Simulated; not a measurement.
# Photoemission of the MXene Sc2C1 with S ends, part 2 of 5

Wanted: the XPS lines and the band structure of the MXene Sc2C1 with S ends.

DFT, PBEsol, plane-wave PAW, default files, scalar-relativistic.

So far, work function, upper face (eV): step 2 (relaxing the atoms) 6.84.

## (3) Bands by layer

The main run: bands along the zone's path, each state's share in the top and middle regions, the DOS and the planar potential. The cell holds 4 small cells, so the bands are unfolded.

input.yaml

```yaml
crystal:
  lattice:
    - [6.909753349, 0.0, 0.0]
    - [-3.4548766745, 5.9840219341, 0.0]
    - [0.0, 0.0, 20.4]
  atoms:
    - { symbol: S, position: [0.0, 0.0, 0.6362884813] }
    - { symbol: S, position: [0.0, 0.5, 0.6362884813] }
    - { symbol: S, position: [0.5, 0.0, 0.6362884813] }
    - { symbol: S, position: [0.5, 0.5, 0.6362884813] }
    - { symbol: Sc, position: [0.3333333333, 0.6666666667, 0.5650537658] }
    - { symbol: Sc, position: [0.3333333333, 0.1666666667, 0.5650537658] }
    - { symbol: Sc, position: [0.8333333333, 0.6666666667, 0.5650537658] }
    - { symbol: Sc, position: [0.8333333333, 0.1666666667, 0.5650537658] }
    - { symbol: C, position: [0.1666666667, 0.3333333333, 0.5] }
    - { symbol: C, position: [0.1666666667, 0.8333333333, 0.5] }
    - { symbol: C, position: [0.6666666667, 0.3333333333, 0.5] }
    - { symbol: C, position: [0.6666666667, 0.8333333333, 0.5] }
    - { symbol: Sc, position: [0.0, 0.0, 0.4349462342] }
    - { symbol: Sc, position: [0.0, 0.5, 0.4349462342] }
    - { symbol: Sc, position: [0.5, 0.0, 0.4349462342] }
    - { symbol: Sc, position: [0.5, 0.5, 0.4349462342] }
    - { symbol: S, position: [0.3333333333, 0.6666666667, 0.3637115187] }
    - { symbol: S, position: [0.3333333333, 0.1666666667, 0.3637115187] }
    - { symbol: S, position: [0.8333333333, 0.6666666667, 0.3637115187] }
    - { symbol: S, position: [0.8333333333, 0.1666666667, 0.3637115187] }
kpoints:
  mp_grid: { grid: [6, 6, 1] }
scf:
  occupations: { method: fermi_dirac, width: 0.05 }
  n_extra_bands: 20
hamiltonian:
  xc: pbesol
  pseudopotentials: { kind: paw }
output:
  forces: true
  write_potential: true
  volumetric_format: []
  dos:
    projected:
      site_lists:
        layer_1: [3, 2, 1, 0]
        layer_2: [4, 5, 6, 7]
        layer_3: [8, 9, 10, 11]
        middle: [12, 13, 14, 15]
        other_layers: [16, 17, 18, 19]
    de: 0.05
    e_range: [-30, 12]
    method: { smearing: { sigma: 0.15, scheme: gaussian } }
  eigenstates:
    kpoints:
      - [-0.33333333, -0.33333333, 0.0]
      - [-0.375, -0.375, 0.0]
      - [-0.41666667, -0.41666667, 0.0]
      - [-0.45833333, -0.45833333, 0.0]
      - [0.5, 0.5, 0.0]
      - [0.45833333, 0.45833333, 0.0]
      # [... 29 more points ...]
      - [-0.25, 0.5, 0.0]
      - [-0.29166667, -0.41666667, 0.0]
    e_range: [-8.0, 4.0]
    unfold:
      supercell_matrix: [[2, 0, 0], [0, 2, 0], [0, 0, 1]]
      layers:
        axis: 3
        edges: [0.167633, 0.443077, 0.443177, 0.556821, 0.556921, 0.832365]
```

Started as:

```bash
dft run input.yaml --threads 4 --pin off --max-ram 14336MiB --backend cpu --events-out ev --progress --plain --runs-dir out
```

Numbers of over 12 decimals in the logs are rounded to 6 here.

The log of the run:

```text
[...]
Crystal: 20 atoms, lattice volume = 843.502 Å³
Basis set: ecut = 420 eV, 16497 PW (Γ), exchange–correlation on 96×96×288 points (8 copies of the dense FFT grid, shifted against one another)
Bands: 96, of which v1, the nominal top of the filled ones, is band 76 counted from 1 (75 counted from 0)
Symmetry: 48 space group operations
[...]
k-points: 7 of 36
[...]
SCF iter   1: F=—  HF=-24972.608782 eV  |F-HF|=—  |Δ(HF+E_count)|=         —  Δρ=4.85e-3  dr2=7.30e-1  ethr=1.77e-3  ⟨swp⟩=7.1  Hψ=2827  notcnv=0  defer=41
[...]
SCF iter   8: F=-24972.500831 eV  HF=-24972.500831 eV  |F-HF|=6.55e-8  |Δ(HF+E_count)|=   7.28e-9  Δρ=2.57e-6  dr2=8.65e-8  ethr=6.58e-11  ⟨swp⟩=19.6  Hψ=5755  notcnv=0
SCF 1 converged in 8 iterations: F = -24972.500831 eV  dr2 = 8.65e-8
[...]
NSCF: frozen V_eff on 37 k-points
[...]
SCF converged after 8 iterations
Free energy (F): -24972.500831 eV
[...]
Internal energy: -24972.386271 eV  (E = F + TS)
E sigma→0 (E₀):  -24972.443551 eV
Entropy (-TS):   -0.114560 eV (-5.728 meV/atom)
Fermi energy:    -1.030373 eV
[...]
--- Forces (eV/Å), atoms counted from 1 ---
  atom   1  S     -0.00000000    -0.00000000     0.00194659
  atom   2  S     -0.00000000    -0.00000000     0.00194659
  atom   3  S      0.00000000    -0.00000000     0.00194659
  atom   4  S      0.00000000    -0.00000000     0.00194659
  atom   5  Sc    -0.00000000     0.00000000     0.00124992
  atom   6  Sc     0.00000000     0.00000000     0.00124992
  atom   7  Sc    -0.00000000     0.00000000     0.00124992
  atom   8  Sc    -0.00000000     0.00000000     0.00124992
  atom   9  C     -0.00000000     0.00000000    -0.00000000
  atom  10  C     -0.00000000     0.00000000    -0.00000000
  atom  11  C      0.00000000    -0.00000000     0.00000000
  atom  12  C      0.00000000     0.00000000     0.00000000
  atom  13  Sc    -0.00000000    -0.00000000    -0.00124992
  atom  14  Sc     0.00000000    -0.00000000    -0.00124992
  atom  15  Sc    -0.00000000     0.00000000    -0.00124992
  atom  16  Sc     0.00000000     0.00000000    -0.00124992
  atom  17  S     -0.00000000     0.00000000    -0.00194659
  atom  18  S     -0.00000000    -0.00000000    -0.00194659
  atom  19  S      0.00000000     0.00000000    -0.00194659
  atom  20  S      0.00000000     0.00000000    -0.00194659
  max |Σ_I F_I| component: 3.24e-17 eV/Å
--- Band table (eV; the first three rows and the last of 7) ---
  k-point 0: bands = [... 72 lower, -1.1453, -1.1453, -0.8279, -0.8279, -0.8279, -0.3447, 0.3709, 0.3709, ... 16 higher]
  k-point 1: bands = [... 72 lower, -1.2041, -1.1541, -1.1541, -1.0791, -0.8263, -0.1947, -0.1572, 0.1402, ... 16 higher]
  k-point 2: bands = [... 72 lower, -1.3225, -1.2744, -1.2744, -1.1427, -0.8853, -0.7843, -0.2784, -0.2436, ... 16 higher]
  k-point 6: bands = [... 72 lower, -1.4034, -1.4034, -1.3152, -1.3152, -1.3152, -0.7643, -0.7643, -0.7643, ... 16 higher]
```

The job ended after 51 s (4 threads of Arm Neoverse V2, shared host; peak memory 3.1 GiB).

This step gave:

```yaml
zero_of_energy: Fermi level
share_of_occupied_states_in_no_projected_shell: 0.0048 of the occupied states in the window
dos_at_the_fermi_level: 14.07 states/eV/cell
```

A(k,E), total over k along the path and E. Zero: Fermi level.

Values in eV⁻¹, 12 rows by 16 columns, each cell a mean:
```
0.34 1.52 1.81 1.82 1.83 2.27 2.69 2.63 1.55 0.24 0.08 0.20 0.23 0.09 0.70 0.42
0.04 0.07 0.10 0.14 0.17 0.20 0.29 0.26 0.52 0.94 0.90 0.63 0.51 0.88 0.30 0.03
0.05 0.06 0.07 0.11 0.30 1.34 2.05 1.93 0.85 0.21 0.20 0.47 0.59 0.15 0.06 0.05
0.14 0.18 0.48 1.29 2.09 1.86 1.34 1.38 2.02 1.98 1.89 1.61 1.38 0.60 0.19 0.14
2.81 2.80 3.04 3.37 3.19 2.98 2.58 2.86 3.08 2.98 2.81 2.89 2.85 3.13 2.89 2.81
2.34 3.00 2.60 1.73 1.60 1.53 1.96 1.73 1.51 1.69 1.37 1.62 1.92 2.44 2.99 2.36
3.56 2.80 2.80 2.59 1.79 0.68 0.24 0.32 1.21 2.21 2.60 1.78 1.34 1.46 2.00 3.45
0.27 0.34 0.20 0.12 0.20 0.77 0.92 0.90 0.51 0.14 0.39 1.14 1.52 1.42 1.03 0.34
0.05 0.05 0.05 0.04 0.04 0.04 0.05 0.05 0.04 0.04 0.05 0.08 0.12 0.10 0.07 0.06
0.03 0.03 0.02 0.02 0.02 0.02 0.02 0.02 0.02 0.02 0.02 0.03 0.03 0.03 0.03 0.03
0.02 0.01 0.01 0.01 0.01 0.01 0.01 0.01 0.01 0.01 0.01 0.02 0.02 0.02 0.02 0.02
0.05 0.01 0.01 0.01 0.01 0.01 0.01 0.01 0.01 0.01 0.01 0.01 0.01 0.01 0.01 0.05
```
Columns: k along the path (Å⁻¹) from 0 to 2.87; rows upwards: E (eV) from -7.7 to 3.7.

A(k,E), top over k along the path and E. Zero: Fermi level.

Values in eV⁻¹, 12 rows by 16 columns, each cell a mean:
```
0.11 0.47 0.56 0.57 0.57 0.69 0.81 0.79 0.48 0.08 0.03 0.06 0.08 0.03 0.21 0.13
0.01 0.02 0.03 0.04 0.05 0.06 0.09 0.08 0.16 0.29 0.28 0.20 0.16 0.27 0.09 0.01
0.02 0.02 0.02 0.03 0.09 0.39 0.58 0.54 0.25 0.06 0.06 0.15 0.19 0.05 0.02 0.01
0.04 0.05 0.14 0.38 0.60 0.56 0.45 0.45 0.59 0.57 0.51 0.42 0.35 0.16 0.06 0.04
0.79 0.75 0.87 1.12 1.14 1.16 1.02 1.12 1.16 1.04 1.01 1.02 0.99 0.96 0.78 0.79
0.86 1.19 1.04 0.67 0.65 0.57 0.72 0.63 0.59 0.68 0.50 0.59 0.71 0.95 1.19 0.87
1.37 1.05 1.04 0.97 0.64 0.25 0.09 0.12 0.44 0.80 0.99 0.66 0.45 0.50 0.74 1.33
0.11 0.14 0.08 0.04 0.07 0.26 0.31 0.30 0.17 0.05 0.15 0.44 0.61 0.56 0.40 0.13
0.02 0.02 0.02 0.01 0.01 0.01 0.02 0.02 0.01 0.01 0.02 0.03 0.05 0.04 0.02 0.02
0.01 0.01 0.01 0.01 0.01 0.01 0.01 0.01 0.01 0.01 0.01 0.01 0.01 0.01 0.01 0.01
0.01 0.01 0.01 0.00 0.00 0.00 0.00 0.00 0.00 0.00 0.00 0.01 0.01 0.01 0.01 0.01
0.01 0.00 0.00 0.00 0.00 0.00 0.00 0.00 0.00 0.00 0.00 0.00 0.00 0.00 0.00 0.01
```
Columns: k along the path (Å⁻¹) from 0 to 2.87; rows upwards: E (eV) from -7.7 to 3.7.

A(k,E), middle over k along the path and E. Zero: Fermi level.

Ten even steps from '0' (0.00 eV⁻¹) to '9' (1.93 eV⁻¹), each cell a mean:
```
024554222244445420000000000120
000012344445654310000000001200
000000000000000012210000021000
000000000000000000022222210000
000000000015762000000000000000
000000012585347752000000000000
000001344420111325765444200000
111356654211111142223444663211
999876444432123335555433368999
334332122235654322212355544433
223222211111111111222111111222
543445542100000123443333333345
222221012200000122121000000122
000000000022222100001210112100
000000000000000000000011100000
000000000000000000000000000000
000000000000000000000000000000
000000000000000000000000000000
000000000000000000000000000000
000000000000000000000000000000
000000000000000000000000000000
000000000000000000000000000000
```
Columns: k along the path (Å⁻¹) from 0 to 2.87; rows upwards: E (eV) from -7.7 to 3.7.

Peaks of A(k,E) at the labelled points: for each region the eleven nearest the zero at most, each over 6 % of that point's highest, less those above the energy where the solved bands run out; weight and spread sum the levels within three half widths or 0.3 eV, so near peaks share levels. Peaks of the spectral function, the first 40 of 62 rows:

```
point  weight on  E (eV)  A (1/eV)  weight near the peak  rms spread of levels (eV)
    K      total   -2.58     7.059                     4                      0.108
    K      total    -2.4     7.719                     4                      0.108
    K      total   -1.46      6.61                     2                          0
    K      total   -0.76     7.282                     3                      0.086
    K        top    -2.6     3.089                 1.549                      0.106
    K        top    -2.4     2.583                 1.549                      0.106
    K        top   -1.46     2.443                 0.743                          0
    K        top   -0.76     2.334                 0.837                      0.072
    K     middle    -2.4     2.551                 0.901                      0.078
    K     middle   -1.46     1.721                 0.513                          0
    K     middle   -0.76     2.611                 1.324                      0.091
    K     middle    -0.6     2.661                 1.324                      0.091
    Γ      total   -3.26     3.198                     1                          0
    Γ      total   -1.68     3.376                     1                          0
    Γ      total   -1.06      6.51                     2                          0
    Γ      total   -0.18     6.507                     2                          0
    Γ      total    0.68      3.42                     1                          0
    Γ      total     1.4     6.496                     2                          0
    Γ      total     3.1     6.631                     2                          0
    Γ      total    3.46     3.671                     1                          0
    Γ        top   -3.26     1.071                 0.335                          0
    Γ        top   -1.68     1.518                 0.459                          0
    Γ        top   -1.06     1.879                 0.568                          0
    Γ        top   -0.18     2.998                  0.93                          0
    Γ        top    0.68     0.967                 0.278                          0
    Γ        top     1.4     1.814                 0.557                          0
    Γ        top     3.1     1.929                  0.58                          0
    Γ        top    3.46     1.151                 0.317                          0
    Γ     middle   -3.26     1.053                  0.33                          0
    Γ     middle   -1.68     0.339                 0.081                          0
    Γ     middle   -1.06     2.748                 0.862                          0
    Γ     middle   -0.18     0.509                 0.139                          0
    Γ     middle    0.68     1.485                 0.444                          0
    Γ     middle     1.4     2.868                 0.887                          0
    Γ     middle     3.1     2.765                 0.838                          0
    Γ     middle    3.46     1.363                 0.365                          0
    M      total   -3.64     3.292                     1                          0
    M      total      -3     3.346                     1                          0
    M      total   -2.16     3.361                     1                          0
    M      total   -1.34     3.829                     1                          0
```

The DOS has structure finer than the step of the table below, so its rows give means over 1 eV, whole bins alone (the curve runs from -28.3 to 4.38 eV). Peaks (eV: height): total -26.2: 132, -10.7: 25.8, -2.2: 27.4, -0.9: 31.1; S 3p -2.7: 11.1, -2.2: 13.8, -1.0: 15.1; Sc 3d -10.7: 2.33, -2.2: 4.17, -0.9: 8.67, 4.2: 18.1; C 2p -2.2: 7.22, -0.6: 7.94, -0.1: 7.04, 4.1: 1.29; S 3s -10.7: 22.2.

* holds the states left over by the projection beside any projected weight of its own. DOS against E, zero at the Fermi level; means over each step; 7 of 9 lines; values in states/eV/cell:

```
E (eV)  total     S 3p    Sc 3d     C 2p     S 3s     C 2s    Sc 4s
   -27   1.30   0.0101  0.00284  0.00868  0.00556  0.00653  0.00425
   -26   46.7    0.280   0.0694    0.231   0.0991   0.0684   0.0864
   -25      0        0        0        0        0        0        0
   -24      0        0        0        0        0        0        0
   -23      0        0        0        0        0        0        0
   -22      0        0        0        0        0        0        0
   -21      0        0        0        0        0        0        0
   -20      0        0        0        0        0        0        0
   -19      0        0        0        0        0        0        0
   -18      0        0        0        0        0        0        0
   -17      0        0        0        0        0        0        0
   -16      0        0        0        0        0        0        0
   -15      0        0        0        0        0        0        0
   -14      0        0        0        0        0        0        0
   -13      0        0        0        0        0        0        0
   -12   1.28  0.00758   0.0125  0.00338    0.896  0.00943    0.336
   -11   14.2    0.128    0.991   0.0353     11.7   0.0212     1.16
   -10  0.484  0.00239   0.0473   7.1e-4    0.423   4.5e-5  0.00585
    -9   1.88   0.0206    0.144  0.00912    0.169     1.18    0.315
    -8   6.12   0.0346    0.979   0.0227    0.111     4.38    0.470
    -7      0        0        0        0        0        0        0
    -6      0        0        0        0        0        0        0
    -5      0        0        0        0        0        0        0
    -4  0.571    0.283    0.117    0.100  0.00365  0.00148   0.0616
    -3   10.8     6.49     1.89     1.33    0.155   0.0519    0.697
    -2   16.6     9.48     2.73     3.10    0.242    0.121    0.510
    -1   25.6     13.7     6.05     4.97    0.211    0.104    0.175
     0   15.3     7.11     2.67     5.05   0.0796   0.0279   0.0394
     1   3.27     1.66    0.389     1.16  0.00912  0.00355  0.00719
     2   2.79    0.420     2.15   0.0972  0.00708  0.00636   0.0101
     3   6.52    0.710     5.25    0.325  0.00327   0.0120   0.0138
```

Sums over each group's atoms; a table of it gives point samples, which can step over narrow peaks. Table of DOS of the group by E, zero at the Fermi level; 7 of 12 lines; values in states/eV:

```
E (eV)  layer 1: S 3p  other layers: S 3p  layer 3: C 2p  layer 2: Sc 3d  inner group: Sc 3d  layer 1: S 3s  other layers: S 3s
   -28              0                   0              0               0                   0              0                   0
   -26          0.160               0.160          0.220          0.0334              0.0334         0.0385              0.0385
   -24              0                   0              0               0                   0              0                   0
   -22              0                   0              0               0                   0              0                   0
   -20              0                   0              0               0                   0              0                   0
   -18              0                   0              0               0                   0              0                   0
   -16              0                   0              0               0                   0              0                   0
   -14              0                   0              0               0                   0              0                   0
   -12         3.6e-4              3.6e-4         1.1e-4          3.5e-4              3.5e-4         0.0726              0.0726
   -10              0                   0              0               0                   0         3.6e-5              3.6e-5
    -8         0.0204              0.0204         0.0170           0.725               0.725         0.0346              0.0346
    -6              0                   0              0               0                   0              0                   0
    -4        0.00862             0.00862        0.00621         0.00368             0.00368         7.4e-5              7.4e-5
    -2           4.68                4.68           3.22            1.38                1.38          0.116               0.116
     0           3.26                3.26           5.76            1.10                1.10         0.0394              0.0394
     2          0.239               0.239         0.0878            1.22                1.22        0.00483             0.00483
     4          0.369               0.369           1.04            6.98                6.98         0.0568              0.0568
```

Simulated valence spectra by photon energy, shown to 13 eV, since a deeper line would dwarf them at some energies; the 100 % can be that line's tail at the edge; this run's widths, added to any smearing of the DOS itself: Gaussian 0.45 eV, Lorentzian 0.05 eV plus 0.08 an eV of depth. Table of intensity by binding energy, zero at the Fermi level; values in % of the maximum within 13 eV:

```
binding energy (eV)  21.2 eV  60 eV  600 eV  1486.7 eV  5950 eV
               -1.0     1.09   1.15    1.93       1.47    0.674
               -0.5     2.78   2.70    3.59       2.53     1.03
                0.0     37.2   33.0    34.9       22.0     7.05
                0.5     91.5   88.7    90.1       55.9     17.6
                1.0     88.6   91.0    96.7       60.5     19.5
                1.5     48.9   50.4    70.6       46.4     16.1
                2.0     49.9   48.6    64.7       43.3     16.4
                2.5     47.5   46.6    63.3       42.9     16.9
                3.0     30.1   30.8    43.9       30.0     12.2
                3.5     12.1   12.5    16.8       11.8     5.20
                4.0     3.36   3.63    5.66       4.30     2.14
                4.5     1.36   1.66    3.29       2.77     1.57
                5.0    0.879   1.23    2.85       2.56     1.58
                5.5    0.697   1.14    2.87       2.68     1.75
                6.0    0.660   1.25    3.18       3.05     2.06
                6.5    0.770   1.63    3.89       3.76     2.60
                7.0     1.21   2.67    5.58       5.30     3.63
                7.5     2.91   6.37    11.0       9.84     6.38
                8.0     7.33   15.8    24.6       21.2     13.2
                8.5     7.10   16.0    27.1       24.6     16.6
                9.0     3.00   7.95    17.2       17.7     13.9
                9.5     1.15   5.17    15.7       18.8     17.0
               10.0        -   7.54    27.7       35.8     34.8
               10.5        -   15.5    59.9       79.7     79.3
               11.0        -   18.1    72.6       97.2     97.3
               11.5        -   11.1    47.1       63.0     62.8
               12.0        -   5.26    23.2       30.5     29.8
               12.5        -   2.62    12.1       15.2     14.3
```

(Continued in part 3 of 5.)

[Logs are printed without paths, hosts, clocks, repeated set-up lines and the standing remarks that a program may print on its own settings, such as how far it seeks lower states.]

[Hosts, paths, dates, database ids (printed as entryN), source tags and the programs' standing remarks are cut or masked in the printed files.]

[Maps of the electrostatic potential energy from the program leave out the sawtooth potential of an applied field or a dipole correction, so their vacuum need not be flat; work functions include it.]
